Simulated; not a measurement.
# InAs monolayer under biaxial strain in the plane of the sheet

Wanted: the shifts of the zone-centre modes of InAs monolayer with strain.

Program: an electronic-structure code. Level of theory: DFT PBE, scalar-relativistic, plane waves, PAW; PAW set soft_1. Results are calculated unless marked as measured.

Report form: the programs' logs are mostly left out.

### Step 1. Starting point

The cell holds 2 atoms: 1 In and 1 As. Its edges and angles: a = 4.360 Å, b = 4.360 Å, c = 25.000 Å, α = 90.0°, β = 90.0°, γ = 120.0°. Vacuum lies along c. The height across the vacuum is the one that the program set for its solve, not the one typed.

### Step 2. Bringing the structure to rest

The cell and atoms are relaxed, since residual forces and stress would shift the frequencies. The program lengthens the typed cell of 20.0 Å along the normal to 25.0 Å, as its cut-off of the electrostatics needs, and moves no atom.

Contents of input.yaml:

```yaml
crystal:
  lattice:
    - [4.36, 0.0, 0.0]
    - [-2.18, 3.77587, 0.0]
    - [0.0, 0.0, 20.0]
  atoms:
    - { symbol: In, position: [0.333333, 0.666667, 0.515] }
    - { symbol: As, position: [0.666667, 0.333333, 0.485] }
  periodic: [true, true, false]
kpoints:
  mp_grid: { grid: [9, 9, 1] }
hamiltonian:
  xc: pbe
  pseudopotentials: { kind: paw, paw: { folder: soft_1 } }
scf:
  occupations: { method: gaussian, width: 0.02 }
output:
  forces: true
  stress: true
  eigenvalues: true
  write_density: true
  write_potential: true
  elf: true
  volumetric_format: npy
relax:
  adjacent_minimum: "off"
  f_tol: 0.005
  max_steps: 80
  cell: { stress_2d_tol: 0.02 }
```

Command:

```console
$ dft run input.yaml --threads 8 --pin off --max-ram 16384MiB --backend cpu --events-out ev --progress --plain --runs-dir out
```

Wall time 4.3 s (8 threads of INTEL XEON PLATINUM 8581C at 2.30GHz (Emerald Rapids), shared host); peak memory 0.93 GiB.

Relaxation path:

```csv
step,energy less that of the first step (eV),largest force component (eV/Å),volume (Å³)
1,0.0000,0.1260,411.57
2,-0.0034,0.0384,411.27
3,-0.0037,0.0034,411.64
4*,-0.0037,0.0034,411.64
```

Relaxation steps marked * repeat the geometry before them on a plane-wave basis chosen anew for their cell, so energy and pressure can jump there.

Forces are held to the 6 operations that the run works with; a distortion that breaks them can't arise in this run.

```csv
cell as run,before,after,change
a (Å),4.360,4.360,+0.0 %
b (Å),4.360,4.360,+0.0 %
```

The atoms that moved most (Å, along periodic axes as changes of fractional coordinates times the final cell, across vacuum about the mean position):

```csv
atom,dx,dy,dz,length
In1,0.000,0.000,0.028,0.028
As2,0.000,0.000,-0.028,0.028
```

Final coordinates:

```cif
data_structure
_symmetry_space_group_name_H-M 'P 1'
_symmetry_Int_Tables_number 1
_cell_length_a 4.3604
_cell_length_b 4.3604
_cell_length_c 25.0000
_cell_angle_alpha 90.000
_cell_angle_beta 90.000
_cell_angle_gamma 120.000
_cell_volume 411.64
loop_
_atom_site_label
_atom_site_type_symbol
_atom_site_fract_x
_atom_site_fract_y
_atom_site_fract_z
_atom_site_occupancy
In1 In 0.33333 0.66667 0.41310 1
As2 As 0.66667 0.33333 0.38690 1
```

Numbers from this step:

```yaml
gap_on_the_k_mesh: 0.7896 eV
area_per_atom: 8.233 Å²
```

Valence density in the ac plane at fractional y = 0.333, with atoms of As within 0.2 Å of it. It is the smooth field of the valence electrons, not physical close to the nuclei.

Ten steps, logarithmic in the rise over the least value, from '_' (0 e/Å³) to '@' (21 e/Å³), each cell a mean:
```
____________________________
____________________________
____________________________
____________________________
____________________________
____________________________
____________________________
____________________________
____________________________
____________________________
____________________________
____________________________
____________________________
____....__........::........
............::==%%@@%%++::..
____________..::--==--::..__
____________________________
____________________________
____________________________
____________________________
____________________________
____________________________
____________________________
____________________________
```
Columns run along a (4.4 Å), rows up along c (25.0 Å). Atoms in or near the plane, at fractional coordinates: As at (0.67, 0.39).

Electrostatic potential energy in the ac plane at fractional y = 0.333, with atoms of As within 0.2 Å of it. With pseudopotentials it is smooth inside the atoms' cores, unlike the true potential.

Values in eV, 24 rows by 14 columns, each cell a mean:
```
 0.5  0.5  0.5  0.5  0.5  0.5  0.5  0.5  0.5  0.5  0.5  0.5  0.5  0.5
 0.4  0.4  0.4  0.4  0.4  0.4  0.4  0.4  0.4  0.4  0.4  0.4  0.4  0.4
-0.2 -0.2 -0.2 -0.2 -0.2 -0.2 -0.2 -0.2 -0.2 -0.2 -0.2 -0.2 -0.2 -0.2
-0.5 -0.5 -0.5 -0.5 -0.5 -0.5 -0.5 -0.5 -0.5 -0.5 -0.5 -0.5 -0.5 -0.5
-0.5 -0.5 -0.5 -0.5 -0.5 -0.5 -0.5 -0.5 -0.5 -0.5 -0.5 -0.5 -0.5 -0.5
-0.5 -0.5 -0.5 -0.5 -0.5 -0.5 -0.5 -0.5 -0.5 -0.5 -0.5 -0.5 -0.5 -0.5
-0.5 -0.5 -0.5 -0.5 -0.5 -0.5 -0.5 -0.5 -0.5 -0.5 -0.5 -0.5 -0.5 -0.5
-0.5 -0.5 -0.5 -0.5 -0.5 -0.5 -0.5 -0.5 -0.5 -0.5 -0.5 -0.5 -0.5 -0.5
-0.5 -0.5 -0.5 -0.5 -0.5 -0.5 -0.5 -0.5 -0.5 -0.5 -0.5 -0.5 -0.5 -0.5
-0.5 -0.5 -0.5 -0.5 -0.5 -0.5 -0.5 -0.5 -0.5 -0.5 -0.5 -0.5 -0.5 -0.5
-0.5 -0.5 -0.5 -0.5 -0.5 -0.5 -0.4 -0.4 -0.4 -0.4 -0.4 -0.4 -0.4 -0.5
-0.5 -0.6 -0.6 -0.6 -0.5 -0.5 -0.4 -0.3 -0.3 -0.3 -0.3 -0.3 -0.4 -0.4
-1.0 -1.3 -1.5 -1.4 -1.1 -0.7 -0.4 -0.2 -0.1 -0.1 -0.1 -0.1 -0.3 -0.6
-3.2 -4.4 -5.1 -4.8 -3.7 -2.7 -2.8 -3.8 -4.5 -4.9 -4.7 -4.1 -3.1 -2.5
-4.1 -4.4 -5.0 -4.7 -4.2 -5.2 -7.1 -7.2 -3.2 -1.2 -2.1 -6.5 -7.2 -5.8
-1.1 -0.9 -1.0 -1.0 -1.0 -1.7 -3.3 -5.0 -5.7 -5.4 -5.8 -5.3 -3.9 -2.1
 0.3  0.2  0.2  0.2  0.3  0.3  0.3  0.2  0.1  0.1  0.1  0.2  0.3  0.3
 0.4  0.4  0.4  0.4  0.4  0.5  0.5  0.5  0.5  0.5  0.5  0.5  0.5  0.5
 0.5  0.5  0.5  0.5  0.5  0.5  0.5  0.5  0.5  0.5  0.5  0.5  0.5  0.5
 0.5  0.5  0.5  0.5  0.5  0.5  0.5  0.5  0.5  0.5  0.5  0.5  0.5  0.5
 0.5  0.5  0.5  0.5  0.5  0.5  0.5  0.5  0.5  0.5  0.5  0.5  0.5  0.5
 0.5  0.5  0.5  0.5  0.5  0.5  0.5  0.5  0.5  0.5  0.5  0.5  0.5  0.5
 0.5  0.5  0.5  0.5  0.5  0.5  0.5  0.5  0.5  0.5  0.5  0.5  0.5  0.5
 0.5  0.5  0.5  0.5  0.5  0.5  0.5  0.5  0.5  0.5  0.5  0.5  0.5  0.5
```
Columns run along a (4.4 Å; values clipped at the 3rd and 97th percentile), rows up along c (25.0 Å). Atoms in or near the plane, at fractional coordinates: As at (0.67, 0.39).

ELF in the ac plane at fractional y = 0.333, with atoms of As within 0.2 Å of it. It is the smooth field of the valence electrons, not physical close to the nuclei.

Ten even steps from '_' (0.00) to '@' (0.75), each cell a mean:
```
____________________________
____________________________
____________________________
____________________________
____________________________
____________________________
____________________________
____________________________
____________________________
____________________________
____________________________
________________......______
::::::::::::--==========----
==------==**##%%##########**
++--::--==##%%##--::--**%%%%
==......--**@@@@@@@@@@@@@@##
..________::==**##%%####++--
______________..........____
____________________________
____________________________
____________________________
____________________________
____________________________
____________________________
```
Columns run along a (4.4 Å), rows up along c (25.0 Å). Atoms in or near the plane, at fractional coordinates: As at (0.67, 0.39).

### Step 3. Tight relaxation

Phonons need small forces and stress, so the relaxation is finished with tight tolerances on 9×9×1 k points.

input.yaml, the sections that differ from step 2:

```yaml
crystal:
  lattice:
    - [4.3603600456, 0.0, 0.0]
    - [-2.1801800228, 3.7761825691, 0.0]
    - [0.0, 0.0, 25.0]
  atoms:
    - { symbol: In, position: [0.3333333333, 0.6666666667, 0.4131041038] }
    - { symbol: As, position: [0.6666666667, 0.3333333333, 0.3868958962] }
  periodic: [true, true, false]
scf:
  occupations: { method: fixed }
relax:
  adjacent_minimum: "off"
  f_tol: 0.001
  max_steps: 60
  cell: { stress_2d_tol: 0.002 }
# kpoints, hamiltonian, output: as in step 2
```

Run time: 4.1 s. Hardware: 8 threads; peak memory 0.95 GiB; 27 s of CPU time.

Little changed from the start: no atom moved by 0.005 Å and no cell edge by 0.1 %.

This step gave:

| Item | Value |
| --- | --- |
| gap on the k-mesh | 0.7909 eV |
| area per atom | 8.235 Å² |

Valence density in the ac plane at fractional y = 0.333, with atoms of As within 0.2 Å of it. It is the smooth field of the valence electrons, not physical close to the nuclei.

Values in e/Å³, 24 rows by 14 columns, each cell a mean:
```
 0  0  0  0  0  0  0  0  0  0  0  0  0  0
 0  0  0  0  0  0  0  0  0  0  0  0  0  0
 0  0  0  0  0  0  0  0  0  0  0  0  0  0
 0  0  0  0  0  0  0  0  0  0  0  0  0  0
 0  0  0  0  0  0  0  0  0  0  0  0  0  0
 0  0  0  0  0  0  0  0  0  0  0  0  0  0
 0  0  0  0  0  0  0  0  0  0  0  0  0  0
 0  0  0  0  0  0  0  0  0  0  0  0  0  0
 0  0  0  0  0  0  0  0  0  0  0  0  0  0
 0  0  0  0  0  0  0  0  0  0  0  0  0  0
 0  0  0  0  0  0  0  0  0  0  0  0  0  0
 0  0  0  0  0  0  0  0  0  0  0  0  0  0
 0  0  0  0  0  0  0  0  0  0  0  0  0  0
 0  0  0  0  0  0  0  0  0  0  0  0  0  0
 0  0  0  0  0  0  0  2  9 21 13  3  1  0
 0  0  0  0  0  0  0  0  1  1  1  0  0  0
 0  0  0  0  0  0  0  0  0  0  0  0  0  0
 0  0  0  0  0  0  0  0  0  0  0  0  0  0
 0  0  0  0  0  0  0  0  0  0  0  0  0  0
 0  0  0  0  0  0  0  0  0  0  0  0  0  0
 0  0  0  0  0  0  0  0  0  0  0  0  0  0
 0  0  0  0  0  0  0  0  0  0  0  0  0  0
 0  0  0  0  0  0  0  0  0  0  0  0  0  0
 0  0  0  0  0  0  0  0  0  0  0  0  0  0
```
Columns run along a (4.4 Å), rows up along c (25.0 Å). Atoms in or near the plane, at fractional coordinates: As at (0.67, 0.39).

ELF in the ac plane at fractional y = 0.333, with atoms of As within 0.2 Å of it. It is the smooth field of the valence electrons, not physical close to the nuclei.

Ten even steps from '_' (0.00) to '@' (0.75), each cell a mean:
```
____________________________
____________________________
____________________________
____________________________
____________________________
____________________________
____________________________
____________________________
____________________________
____________________________
____________________________
________________......______
::::::::::::--==========----
==------==**##%%##########**
++--::--==##%%##--::--**%%%%
==......--**@@@@@@@@@@@@@@##
..________::==**##%%####++--
______________..........____
____________________________
____________________________
____________________________
____________________________
____________________________
____________________________
```
Columns run along a (4.4 Å), rows up along c (25.0 Å). Atoms in or near the plane, at fractional coordinates: As at (0.67, 0.39).

Electrostatic potential energy in the ac plane at fractional y = 0.333, with atoms of As within 0.2 Å of it. With pseudopotentials it is smooth inside the atoms' cores, unlike the true potential.

Values in eV, 24 rows by 14 columns, each cell a mean:
```
 0.5  0.5  0.5  0.5  0.5  0.5  0.5  0.5  0.5  0.5  0.5  0.5  0.5  0.5
 0.4  0.4  0.4  0.4  0.4  0.4  0.4  0.4  0.4  0.4  0.4  0.4  0.4  0.4
-0.2 -0.2 -0.2 -0.2 -0.2 -0.2 -0.2 -0.2 -0.2 -0.2 -0.2 -0.2 -0.2 -0.2
-0.5 -0.5 -0.5 -0.5 -0.5 -0.5 -0.5 -0.5 -0.5 -0.5 -0.5 -0.5 -0.5 -0.5
-0.5 -0.5 -0.5 -0.5 -0.5 -0.5 -0.5 -0.5 -0.5 -0.5 -0.5 -0.5 -0.5 -0.5
-0.5 -0.5 -0.5 -0.5 -0.5 -0.5 -0.5 -0.5 -0.5 -0.5 -0.5 -0.5 -0.5 -0.5
-0.5 -0.5 -0.5 -0.5 -0.5 -0.5 -0.5 -0.5 -0.5 -0.5 -0.5 -0.5 -0.5 -0.5
-0.5 -0.5 -0.5 -0.5 -0.5 -0.5 -0.5 -0.5 -0.5 -0.5 -0.5 -0.5 -0.5 -0.5
-0.5 -0.5 -0.5 -0.5 -0.5 -0.5 -0.5 -0.5 -0.5 -0.5 -0.5 -0.5 -0.5 -0.5
-0.5 -0.5 -0.5 -0.5 -0.5 -0.5 -0.5 -0.5 -0.5 -0.5 -0.5 -0.5 -0.5 -0.5
-0.5 -0.5 -0.5 -0.5 -0.5 -0.5 -0.4 -0.4 -0.4 -0.4 -0.4 -0.4 -0.4 -0.5
-0.5 -0.6 -0.6 -0.6 -0.5 -0.5 -0.4 -0.3 -0.3 -0.3 -0.3 -0.3 -0.4 -0.4
-1.0 -1.3 -1.5 -1.4 -1.1 -0.7 -0.4 -0.2 -0.1 -0.1 -0.1 -0.1 -0.3 -0.6
-3.2 -4.4 -5.1 -4.8 -3.7 -2.7 -2.8 -3.8 -4.5 -4.9 -4.7 -4.1 -3.1 -2.5
-4.0 -4.4 -5.0 -4.7 -4.2 -5.2 -7.1 -7.2 -3.2 -1.2 -2.0 -6.4 -7.2 -5.8
-1.1 -0.9 -1.0 -1.0 -1.0 -1.7 -3.3 -5.0 -5.7 -5.4 -5.8 -5.3 -3.9 -2.1
 0.3  0.2  0.2  0.2  0.3  0.3  0.3  0.2  0.1  0.1  0.1  0.2  0.3  0.3
 0.4  0.4  0.4  0.4  0.4  0.5  0.5  0.5  0.5  0.5  0.5  0.5  0.5  0.5
 0.5  0.5  0.5  0.5  0.5  0.5  0.5  0.5  0.5  0.5  0.5  0.5  0.5  0.5
 0.5  0.5  0.5  0.5  0.5  0.5  0.5  0.5  0.5  0.5  0.5  0.5  0.5  0.5
 0.5  0.5  0.5  0.5  0.5  0.5  0.5  0.5  0.5  0.5  0.5  0.5  0.5  0.5
 0.5  0.5  0.5  0.5  0.5  0.5  0.5  0.5  0.5  0.5  0.5  0.5  0.5  0.5
 0.5  0.5  0.5  0.5  0.5  0.5  0.5  0.5  0.5  0.5  0.5  0.5  0.5  0.5
 0.5  0.5  0.5  0.5  0.5  0.5  0.5  0.5  0.5  0.5  0.5  0.5  0.5  0.5
```
Columns run along a (4.4 Å; values clipped at the 3rd and 97th percentile), rows up along c (25.0 Å). Atoms in or near the plane, at fractional coordinates: As at (0.67, 0.39).

The largest force component left is 0.11 meV/Å, within the tolerances set.

### Step 4. Zone-centre response at rest

The force constants come from the linear response of the density to a displacement.

The modes at rest are the reference of the series.

input.yaml, the sections that differ from step 3:

```yaml
crystal:
  lattice:
    - [4.3608525698, 0.0, 0.0]
    - [-2.1804262849, 3.7766091076, 0.0]
    - [0.0, 0.0, 25.0]
  atoms:
    - { symbol: In, position: [0.3333333333, 0.6666666667, 0.4131271892] }
    - { symbol: As, position: [0.6666666667, 0.3333333333, 0.3868728108] }
  periodic: [true, true, false]
output:
  eigenvalues: true
phonons:
  method: dfpt
# kpoints, hamiltonian, scf: as in step 3
# relax: removed
```

The job ended after 11 s (8 threads; peak memory 1.4 GiB).

Numbers from this step:

```
sum-rule residual before enforcement                    : 8.63e-5 eV/Å²
point group                                             : 3m
highest optical mode at the zone centre (no LO-TO term) : 222.5 cm⁻¹
lowest optical zone-centre mode                         : 120 cm⁻¹
```

Without the LO-TO term. Patterns of degenerate modes are one choice out of their space. Modes at Γ, with each element's share of the kinetic energy:

```csv
mode,frequency (cm⁻¹),symmetry,In %,As %
1,0.0,acoustic,61,39
2,0.0,acoustic,61,39
3,0.0,acoustic,61,39
4,120.0,A1,39,61
5,222.5,E,39,61
6,222.5,E,39,61
```

Displacements in mode 4 (120.0 cm⁻¹), the largest set to 1:
```
In1  0.00  0.00 -0.65
As2  0.00  0.00  1.00
```

Displacements in mode 5 (222.5 cm⁻¹), the largest set to 1:
```
In1  0.00 -0.65  0.00
As2  0.00  1.00  0.00
```

Before it was imposed, the acoustic sum rule was missed by 8.6e-5 eV/Å². Small misses are needed for a sound result but don't prove that mesh and cutoff are converged. The lowest optical mode is real, 120 cm⁻¹.

### Step 5. Relaxation of a member: biaxial strain of +4 % in the plane of the sheet

The cell takes a biaxial strain of +4 % in the plane of the sheet. The cell is held, and the atoms relax in it.

input.yaml, the sections that differ from step 4:

```yaml
crystal:
  lattice:
    - [4.5352866726, 0.0, 0.0]
    - [-2.2676433363, 3.9276734719, 0.0]
    - [0.0, 0.0, 25.0]
  atoms:
    - { symbol: In, position: [0.3333333333, 0.6666666667, 0.41184369] }
    - { symbol: As, position: [0.6666666667, 0.3333333333, 0.38815631] }
  periodic: [true, true, false]
scf:
  occupations: { method: gaussian, width: 0.02 }
output:
  forces: true
  stress: true
  eigenvalues: true
relax:
  adjacent_minimum: "off"
  f_tol: 0.001
  max_steps: 60
# kpoints, hamiltonian: as in step 4
# phonons: removed
```

It took 3.7 s on 8 threads; peak memory 1 GiB; 25 s of CPU time.

The steps of the relaxation:

```csv
step,energy less that of the first step (eV),largest force component (eV/Å)
1,0.0000,0.0310
2,0.0000,0.0280
3,-0.0002,0.0005
4,-0.0002,0.0005
```

The run keeps the 6 symmetry operations that it works with, so distortions that break them were not tested.

Final coordinates:

```xyz
2
Lattice="4.5353 0.0000 0.0000 -2.2676 3.9277 0.0000 0.0000 0.0000 25.0000" Properties=species:S:1:pos:R:3
In    0.0000    2.6184   10.2886
As    2.2676    1.3092    9.7114
```

This step gave:

```yaml
gap_on_the_k_mesh: 0.1215 eV
area_per_atom: 8.907 Å²
```

The largest force component left is 0.54 meV/Å.

[end of part 1 of 2]

[Logs are printed without paths, hosts, clocks, repeated set-up lines and the standing remarks that a program may print on its own settings, such as how far it seeks lower states.]

[Hosts, paths, dates, database ids (printed as entryN), source tags and the programs' standing remarks are cut or masked in the printed files.]
